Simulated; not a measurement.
# The F-CC-F chair bilayer (AA) between two gates, part 3 of 3

How do the bands of the F-CC-F chair bilayer (AA) follow a displacement field between two gates?

Plane-wave DFT, PBE-D3(BJ), built-in PAW (the session's first sound run).

So far, gap on the k-mesh (eV): step 2 (relaxing the slab) 3.09; step 3 (gated layer, displacement field 0, start network) 3.09; step 4 (gated layer, displacement field 0.905 V/nm) 2.94; step 5 (gated layer, displacement field 1.81 V/nm) 2.74; step 6 (gated layer, displacement field 2.71 V/nm) 2.52.

### Step 7. Gated layer, displacement field 3.62 V/nm

Contents of input.yaml:

```yaml
crystal:
  lattice:
    - [2.5978510607, 0.0, 0.0]
    - [-1.2989255304, 2.2498050139, 0.0]
    - [0.0, 0.0, 48.1736008508]
  atoms:
    - { symbol: F, position: [0.6666666667, 0.3333333333, 0.4047860167] }
    - { symbol: C, position: [0.6666666667, 0.3333333333, 0.4332547376] }
    - { symbol: C, position: [0.3333333333, 0.6666666667, 0.4434710898] }
    - { symbol: F, position: [0.3333333333, 0.6666666667, 0.4719334672] }
    - { symbol: F, position: [0.6666666667, 0.3333333333, 0.5280665328] }
    - { symbol: C, position: [0.6666666667, 0.3333333333, 0.5565289102] }
    - { symbol: C, position: [0.3333333333, 0.6666666667, 0.5667452624] }
    - { symbol: F, position: [0.3333333333, 0.6666666667, 0.5952139833] }
  periodic: [true, true, false]
  symmetry: { detect: true }
kpoints:
  mp_grid: { grid: [36, 36, 1] }
  band_path:
    path: [[0, 0, 0], [0.5, 0, 0], [0.33333333, 0.33333333, 0], [0, 0, 0]]
    npoints: 16
hamiltonian:
  xc: pbe
  dispersion: d3bj
scf:
  occupations: { method: fermi_dirac, width: 0.02585 }
  convergence: { dr2_threshold: 1.0e-10 }
output:
  forces: true
  eigenvalues: true
  dos: { projected: true, e_range: [-3, 3], de: 0.01 }
  write_potential: true
  write_density: true
  volumetric_format: npy
  elf: true
external_charges:
  - { charge: 0, barrier: 10, axis: 3, height: 32.174, sigma: 0.25 }
  - { charge: -0.011689, axis: 3, height: 33.674, sigma: 0.5 }
  - { charge: 0, barrier: 10, axis: 3, height: 16.0, sigma: 0.25 }
  - { charge: 0.011689, axis: 3, height: 14.5, sigma: 0.5 }
```

Run with:

```console
$ dft run input.yaml --threads 4 --pin off --max-ram 8192MiB --backend cpu --events-out ev --progress --plain --runs-dir out
```

Numbers of over 12 decimals in the logs are rounded to 6 here.

Log:

```text
[...]
Crystal: 8 atoms, lattice volume = 281.558 Å³
Basis set: ecut = 420 eV, 5651 PW (Γ), exchange–correlation on 36×36×648 points (8 copies of the dense FFT grid, shifted against one another)
Bands: 30, of which v1, the nominal top of the filled ones, is band 22 counted from 1 (21 counted from 0)
Symmetry: 6 space group operations
k-points: 127 of 1296 (time reversal used)
[...]
--- Band table (eV; the first three rows and the last of 127) ---
  k-point 0: bands = [... 18 lower, -8.1479, -8.1479, -7.2431, -7.2431, -4.9465, -3.9928, -0.7447, -0.7447, ... 4 higher]
  k-point 1: bands = [... 18 lower, -8.2056, -8.1680, -7.3007, -7.2631, -4.8991, -3.9450, -0.7396, -0.6915, ... 4 higher]
  k-point 2: bands = [... 18 lower, -8.3678, -8.2253, -7.4629, -7.3204, -4.7678, -3.8131, -0.7258, -0.5352, ... 4 higher]
  k-point 126: bands = [... 18 lower, -11.1478, -11.0046, -10.8207, -10.2404, 0.7522, 0.8533, 1.6576, 1.7600, ... 4 higher]
[key lines of the parts left out:]
SCF converged after 13 iterations
Free energy (F): -4233.243813 eV
Fermi energy:    -6.079737 eV
```

Wall time 33 s (4 threads of Intel Xeon Platinum 8488C (Sapphire Rapids), shared host); peak memory 1.1 GiB.

The gap, the smaller of path and mesh, is 2.297 eV.

### Step 8. Gated layer, displacement field -1.81 V/nm

input.yaml: that of step 7 with these lines changed.

```diff
@@ -37,4 +37,4 @@
   - { charge: 0, barrier: 10, axis: 3, height: 32.174, sigma: 0.25 }
-  - { charge: -0.011689, axis: 3, height: 33.674, sigma: 0.5 }
+  - { charge: 0.005845, axis: 3, height: 33.674, sigma: 0.5 }
   - { charge: 0, barrier: 10, axis: 3, height: 16.0, sigma: 0.25 }
-  - { charge: 0.011689, axis: 3, height: 14.5, sigma: 0.5 }
+  - { charge: -0.005845, axis: 3, height: 14.5, sigma: 0.5 }
```

Log:

```text
[...]
Crystal: 8 atoms, lattice volume = 281.558 Å³
Basis set: ecut = 420 eV, 5651 PW (Γ), exchange–correlation on 36×36×648 points (8 copies of the dense FFT grid, shifted against one another)
Bands: 30, of which v1, the nominal top of the filled ones, is band 22 counted from 1 (21 counted from 0)
Symmetry: 6 space group operations
k-points: 127 of 1296 (time reversal used)
[...]
--- Band table (eV; the first three rows and the last of 127) ---
  k-point 0: bands = [... 18 lower, -7.9217, -7.9217, -7.4691, -7.4691, -4.7326, -4.2009, -0.5174, -0.5174, ... 4 higher]
  k-point 1: bands = [... 18 lower, -7.9793, -7.9417, -7.5267, -7.4891, -4.6852, -4.1531, -0.5092, -0.4643, ... 4 higher]
  k-point 2: bands = [... 18 lower, -8.1417, -7.9991, -7.6891, -7.5465, -4.5538, -4.0210, -0.4876, -0.3079, ... 4 higher]
  k-point 126: bands = [... 18 lower, -11.1835, -11.0900, -10.9260, -10.4682, 1.0044, 1.0547, 1.4596, 1.5111, ... 4 higher]
[key lines of the parts left out:]
SCF converged after 12 iterations
Free energy (F): -4233.262403 eV
Fermi energy:    -6.085816 eV
```

Elapsed: 31 s, on 4 threads; peak memory 1.1 GiB.

The density of states has structure finer than the step of the table below, so its rows give means over 0.2 eV, whole bins alone (the curve runs from -3 to 3 eV). Peaks (eV: height): -2.82: 3.37.

Density of states against energy, zero at the Fermi level of the run, which the smearing sets inside the gap; means over each step:

| energy (eV) | density of states (states/eV a cell) |
| --- | --- |
| -2.8 | 2.60 |
| -2.6 | 1.81 |
| -2.4 | 1.43 |
| -2.2 | 1.18 |
| -2.0 | 1.01 |
| -1.8 | 0.608 |
| -1.6 | 0.435 |
| -1.4 | 0.205 |
| -1.2 | 0 |
| -1.0 | 0 |
| -0.8 | 0 |
| -0.6 | 0 |
| -0.4 | 0 |
| -0.2 | 0 |
| 0.0 | 0 |
| 0.2 | 0 |
| 0.4 | 0 |
| 0.6 | 0 |
| 0.8 | 0 |
| 1.0 | 0 |
| 1.2 | 0 |
| 1.4 | 0.0837 |
| 1.6 | 0.143 |
| 1.8 | 0.170 |
| 2.0 | 0.322 |
| 2.2 | 0.375 |
| 2.4 | 0.436 |
| 2.6 | 0.507 |
| 2.8 | 0.594 |

The gap, the smaller of path and mesh, is 2.736 eV.

### Step 9. The series together

This step: plane-wave DFT, PBE-D3(BJ), built-in PAW; response to a displacement field between two gates.

The potential behind each gate is read from every run and counted from the uncharged case.

This step gave:

```yaml
electrostatic_distance_between_the_gates: 12.28 Å
geometric_distance_between_the_gates: 19.17 Å
```

Electron's potential behind the upper gate less behind the lower, less the value without field. Step of the electron's potential energy between the gates against displacement field D/eps0:

| displacement field D/eps0 (V/nm) | step of the electron's potential energy between the gates (eV) |
| --- | --- |
| -1.81 | -2.22 |
| 0.00 | 0 |
| 0.90 | 1.11 |
| 1.81 | 2.22 |
| 2.71 | 3.33 |
| 3.62 | 4.45 |

The smaller of the gaps on the path and on the k-mesh, counted as 0 under 0.03 eV. Table of gap by displacement field D/eps0:

| displacement field D/eps0 (V/nm) | gap (eV) |
| --- | --- |
| -1.81 | 2.74 |
| 0.00 | 3.09 |
| 0.90 | 2.94 |
| 1.81 | 2.74 |
| 2.71 | 2.52 |
| 3.62 | 2.30 |

By hand: 3.62 V/nm over the 19.17 Å between the sheets would give 6.94 V in vacuum; the run has 4.45 V, as over 12.28 Å.

### Step 10. Varying the input

This step: plane-wave DFT, PBE-D3(BJ), built-in PAW, but for the change named below.

A run with a changed input: it repeats the earlier run at 0.905 V/nm with scf.mixing.algorithm to broyden, scf.mixing.beta to 0.9, scf.mixing.ndim to 16 and hamiltonian.xc from pbe to rpbe.

input.yaml, the sections that differ from step 8:

```yaml
hamiltonian:
  xc: rpbe
  dispersion: d3bj
scf:
  occupations: { method: fermi_dirac, width: 0.02585 }
  convergence: { dr2_threshold: 1.0e-10 }
  mixing: { algorithm: broyden, beta: 0.9, ndim: 16 }
output:
  forces: true
  eigenvalues: true
  write_potential: true
  write_density: true
  volumetric_format: npy
external_charges:
  - { charge: 0, barrier: 10, axis: 3, height: 32.174, sigma: 0.25 }
  - { charge: -0.002922, axis: 3, height: 33.674, sigma: 0.5 }
  - { charge: 0, barrier: 10, axis: 3, height: 16.0, sigma: 0.25 }
  - { charge: 0.002922, axis: 3, height: 14.5, sigma: 0.5 }
# crystal, kpoints: as in step 8
```

Log:

```text
[...]
Crystal: 8 atoms, lattice volume = 281.558 Å³
Basis set: ecut = 420 eV, 5651 PW (Γ), exchange–correlation on 36×36×648 points (8 copies of the dense FFT grid, shifted against one another)
Bands: 30, of which v1, the nominal top of the filled ones, is band 22 counted from 1 (21 counted from 0)
Symmetry: 6 space group operations
k-points: 127 of 1296 (time reversal used)
[...]
SCF iter   1: F=—  HF=-4249.250472 eV  |F-HF|=—  |Δ(HF+E_count)|=         —  Δρ=6.43e-2  dr2=5.33e0  ethr=3.10e-3  ⟨swp⟩=12.5  Hψ=30110  notcnv=0
[...]
SCF iter  14: F=-4247.952323 eV  HF=-4247.952323 eV  |F-HF|=2.18e-10  |Δ(HF+E_count)|=  1.16e-10  Δρ=7.91e-8  dr2=9.23e-12  ethr=1.00e-12  ⟨swp⟩=24.2  Hψ=37031  notcnv=0
SCF 1 converged in 14 iterations: F = -4247.952323 eV  dr2 = 9.23e-12
[...]
WARN: The input density's exchange-correlation potential varies sharply where the density is thin. Do not read a vacuum level from v_tot or v_xc, or from such a field of the output density. On a cell that repeats whose density bears no net charge and no dipole along the vacuum's axis use v_es (v_loc + v_h of the components); under efield.dipole_correction with no amplitude use v_es + v_field, which holds any external [...]
SCF converged after 14 iterations
Stability not checked: this state was not tested for a lower state beside it, because the mixer in use, unlike msr1, does not test its closes by its own steps (another_mixer; see scf.mixing.algorithm and scf.lower_state_search)
Free energy (F): -4247.952323 eV
[...]
Internal energy: -4247.952323 eV  (E = F + TS)
E sigma→0 (E₀):  -4247.952323 eV
Fermi energy:    -5.908629 eV
[...]
--- Forces (eV/Å), atoms and charges each counted from 1 ---
  atom   1  F     -0.00000000     0.00000000    -0.18940328
  atom   2  C     -0.00000000    -0.00000000     0.12013190
  atom   3  C      0.00000000     0.00000000    -0.05873504
  atom   4  F      0.00000000    -0.00000000     0.10682057
  atom   5  F      0.00000000     0.00000000    -0.16601185
  atom   6  C     -0.00000000    -0.00000000     0.11785900
  atom   7  C      0.00000000     0.00000000    -0.06052491
  atom   8  F      0.00000000     0.00000000     0.12986876
  external charge   1     0.00000000     0.00000000     0.00007812
  external charge   2     0.00000000     0.00000000    -0.00013238
  external charge   3     0.00000000     0.00000000    -0.00008754
  external charge   4     0.00000000     0.00000000     0.00013196
  max |Σ_I F_I| component, the external charges' with the atoms': 4.68e-6 eV/Å
--- Band table (eV; the first three rows and the last of 127) ---
  k-point 0: bands = [... 18 lower, -7.6614, -7.6614, -7.4341, -7.4341, -4.4130, -4.0644, -0.2261, -0.2261, ... 4 higher]
  k-point 1: bands = [... 18 lower, -7.7197, -7.6816, -7.4924, -7.4542, -4.3657, -4.0167, -0.2184, -0.1726, ... 4 higher]
  k-point 2: bands = [... 18 lower, -7.8838, -7.7394, -7.6565, -7.5120, -4.2351, -3.8850, -0.1985, -0.0152, ... 4 higher]
  k-point 126: bands = [... 18 lower, -11.1171, -11.0663, -10.6582, -10.4211, 1.3292, 1.3610, 1.5699, 1.5893, ... 4 higher]
```

It took 33 s on 4 threads; peak memory 1.1 GiB; 2.2 min of CPU time.

This step gave:

```yaml
gap_on_the_k_mesh: 3.021 eV
gap_along_the_path: 3.021 eV
smallest_direct_gap_along_the_path: 3.021 eV
gap_the_smaller_of_path_and_mesh: 3.021 eV
potential_beyond_the_upper_barrier_and_gate_less_the_barrier_from_the_fermi_level: 6.465 eV
```

The electronic bands at the labelled points (eV, zero at the Fermi level of the run, which the smearing sets inside the gap):

| point | band 19 | band 20 | band 21 | band 22 | band 23 | band 24 | band 25 | band 26 |
| --- | --- | --- | --- | --- | --- | --- | --- | --- |
| Γ | -1.75 | -1.75 | -1.53 | -1.53 | 1.50 | 1.84 | 5.68 | 5.68 |
| halfway | -4.22 | -3.99 | -2.66 | -2.43 | 3.14 | 3.41 | 6.09 | 6.37 |
| M | -5.33 | -5.10 | -3.19 | -2.96 | 3.76 | 3.99 | 7.04 | 7.22 |
| halfway | -5.41 | -5.23 | -3.95 | -3.72 | 5.71 | 5.94 | 7.46 | 7.73 |
| K | -5.21 | -5.16 | -4.75 | -4.51 | 7.24 | 7.27 | 7.48 | 7.50 |
| halfway | -4.26 | -4.03 | -3.28 | -3.05 | 3.97 | 4.25 | 7.13 | 7.37 |
| Γ | -1.75 | -1.75 | -1.53 | -1.53 | 1.50 | 1.84 | 5.68 | 5.68 |

Force by atom:

| atom | x (eV/Å) | y (eV/Å) | z (eV/Å) | size |
| --- | --- | --- | --- | --- |
| F1 | 0.000 | 0.000 | -0.189 | 0.189 |
| C2 | 0.000 | 0.000 | 0.120 | 0.120 |
| C3 | 0.000 | 0.000 | -0.059 | 0.059 |
| F4 | 0.000 | 0.000 | 0.107 | 0.107 |
| F5 | 0.000 | 0.000 | -0.166 | 0.166 |
| C6 | 0.000 | 0.000 | 0.118 | 0.118 |
| C7 | 0.000 | 0.000 | -0.061 | 0.061 |
| F8 | 0.000 | 0.000 | 0.130 | 0.130 |

| quantity | this run | earlier run | difference |
| --- | --- | --- | --- |
| gap along the path (eV) | 3.021 | 2.939 | 0.082 |
| smallest direct gap along the path (eV) | 3.021 | 2.939 | 0.082 |
| gap on the k-mesh (eV) | 3.021 | 2.939 | 0.082 |
| potential beyond the upper barrier and gate, less the barrier, from the Fermi level (eV) | 6.465 | 6.653 | -0.19 |

What moves beyond 0.01 in its unit (for the dipole 0.5 % and 5e-5 e·Å): potential beyond the upper barrier and gate, less the barrier, from the Fermi level (-0.189 eV), gap along the path (+0.0825 eV), smallest direct gap along the path (+0.0825 eV) and gap on the k-mesh (+0.0825 eV).

### Step 11. A changed input: scf.mixing.preconditioner = "resta"

This step: plane-wave DFT, PBE-D3(BJ), built-in PAW.

Another changed input: it repeats the earlier run at 0.905 V/nm with scf.mixing.preconditioner to resta.

input.yaml: that of step 10 with these lines changed.

```diff
@@ -22,3 +22,3 @@
 hamiltonian:
-  xc: rpbe
+  xc: pbe
   dispersion: d3bj
@@ -27,3 +27,3 @@
   convergence: { dr2_threshold: 1.0e-10 }
-  mixing: { algorithm: broyden, beta: 0.9, ndim: 16 }
+  mixing: { preconditioner: resta }
 output:
```

Log:

```text
[...]
Crystal: 8 atoms, lattice volume = 281.558 Å³
Basis set: ecut = 420 eV, 5651 PW (Γ), exchange–correlation on 36×36×648 points (8 copies of the dense FFT grid, shifted against one another)
Bands: 30, of which v1, the nominal top of the filled ones, is band 22 counted from 1 (21 counted from 0)
Symmetry: 6 space group operations
k-points: 127 of 1296 (time reversal used)
[...]
SCF iter   1: F=—  HF=-4234.720797 eV  |F-HF|=—  |Δ(HF+E_count)|=         —  Δρ=6.38e-2  dr2=5.19e0  ethr=3.10e-3  ⟨swp⟩=12.6  Hψ=30522  notcnv=0
[...]
SCF iter  12: F=-4233.267052 eV  HF=-4233.267052 eV  |F-HF|=1.63e-10  |Δ(HF+E_count)|=  6.59e-10  Δρ=1.85e-7  dr2=5.07e-11  ethr=1.00e-12  ⟨swp⟩=26.3  Hψ=40574  notcnv=0
SCF 1 converged in 12 iterations: F = -4233.267052 eV  dr2 = 5.07e-11
[...]
SCF converged after 12 iterations
Free energy (F): -4233.267052 eV
[...]
Internal energy: -4233.267052 eV  (E = F + TS)
E sigma→0 (E₀):  -4233.267052 eV
Fermi energy:    -6.097907 eV
[...]
--- Forces (eV/Å), atoms and charges each counted from 1 ---
  atom   1  F      0.00000000     0.00000000    -0.02960819
  atom   2  C     -0.00000000    -0.00000000     0.02957188
  atom   3  C      0.00000000     0.00000000     0.02930996
  atom   4  F     -0.00000000    -0.00000000    -0.02922383
  atom   5  F      0.00000000     0.00000000    -0.02950116
  atom   6  C     -0.00000000    -0.00000000     0.02937070
  atom   7  C      0.00000000     0.00000000     0.02952864
  atom   8  F      0.00000000     0.00000000    -0.02944356
  external charge   1     0.00000000     0.00000000     0.00007269
  external charge   2     0.00000000     0.00000000    -0.00013241
  external charge   3     0.00000000     0.00000000    -0.00008121
  external charge   4     0.00000000     0.00000000     0.00013193
  max |Σ_I F_I| component, the external charges' with the atoms': 4.56e-6 eV/Å
--- Band table (eV; the first three rows and the last of 127) ---
  k-point 0: bands = [... 18 lower, -7.8086, -7.8086, -7.5823, -7.5823, -4.6436, -4.2887, -0.4041, -0.4041, ... 4 higher]
  k-point 1: bands = [... 18 lower, -7.8662, -7.8286, -7.6399, -7.6023, -4.5962, -4.2408, -0.3955, -0.3509, ... 4 higher]
  k-point 2: bands = [... 18 lower, -8.0286, -7.8860, -7.8023, -7.6597, -4.4649, -4.1086, -0.3724, -0.1946, ... 4 higher]
  k-point 126: bands = [... 18 lower, -11.2710, -11.2228, -10.8162, -10.5796, 1.1288, 1.1536, 1.3614, 1.3874, ... 4 higher]
```

The job ended after 30 s (4 threads; peak memory 1.1 GiB; 2 min of CPU time).

Numbers from this step:

```
gap on the k-mesh                                                                   : 2.939 eV
gap along the path                                                                  : 2.939 eV
smallest direct gap along the path                                                  : 2.939 eV
gap, the smaller of path and mesh                                                   : 2.939 eV
potential beyond the upper barrier and gate, less the barrier, from the Fermi level : 6.653 eV
```

The electronic bands at the labelled points (eV, zero at the Fermi level of the run, which the smearing sets inside the gap):

| point | band 19 | band 20 | band 21 | band 22 | band 23 | band 24 | band 25 | band 26 |
| --- | --- | --- | --- | --- | --- | --- | --- | --- |
| Γ | -1.71 | -1.71 | -1.48 | -1.48 | 1.45 | 1.81 | 5.69 | 5.69 |
| halfway | -4.18 | -3.95 | -2.61 | -2.39 | 3.11 | 3.38 | 6.11 | 6.40 |
| M | -5.29 | -5.06 | -3.14 | -2.91 | 3.74 | 3.97 | 7.07 | 7.21 |
| halfway | -5.39 | -5.19 | -3.90 | -3.67 | 5.68 | 5.91 | 7.43 | 7.71 |
| K | -5.17 | -5.12 | -4.72 | -4.48 | 7.23 | 7.25 | 7.46 | 7.49 |
| halfway | -4.21 | -3.98 | -3.23 | -3.00 | 3.94 | 4.22 | 7.13 | 7.37 |
| Γ | -1.71 | -1.71 | -1.48 | -1.48 | 1.45 | 1.81 | 5.69 | 5.69 |

| quantity | this run | earlier run | difference |
| --- | --- | --- | --- |
| gap along the path (eV) | 2.939 | 2.939 | 0 |
| smallest direct gap along the path (eV) | 2.939 | 2.939 | 0 |
| gap on the k-mesh (eV) | 2.939 | 2.939 | 0 |
| potential beyond the upper barrier and gate, less the barrier, from the Fermi level (eV) | 6.653 | 6.653 | 0 |

Nothing in the table moves by 0.01 in its unit.

### Step 12. Summary of results

```json
{"gap with uncharged gates": "3.09 eV", "electrostatic distance between the gates": "12.3 Å", "geometric distance between the gates": "19.2 Å", "gap at 3.62 V/nm": "2.30 eV"}
```

**Reading.** The gap goes from 3.09 to 2.30 eV at 3.6 V/nm. The layers screen the field: the voltage is that of a vacuum gap 6.9 Å narrower than the real distance. The gates are charged sheets behind model barriers, not atoms. Gaps are the smaller of those on the path and on the mesh; band edges between these points would make them smaller still.

[Logs are printed without paths, hosts, clocks, repeated set-up lines and the standing remarks that a program may print on its own settings, such as how far it seeks lower states.]

[Hosts, paths, dates, database ids (printed as entryN), source tags and the programs' standing remarks are cut or masked in the printed files.]

[Maps of the electrostatic potential energy from the program leave out the sawtooth potential of an applied field or a dipole correction, so their vacuum need not be flat; planar profiles and work functions include it.]
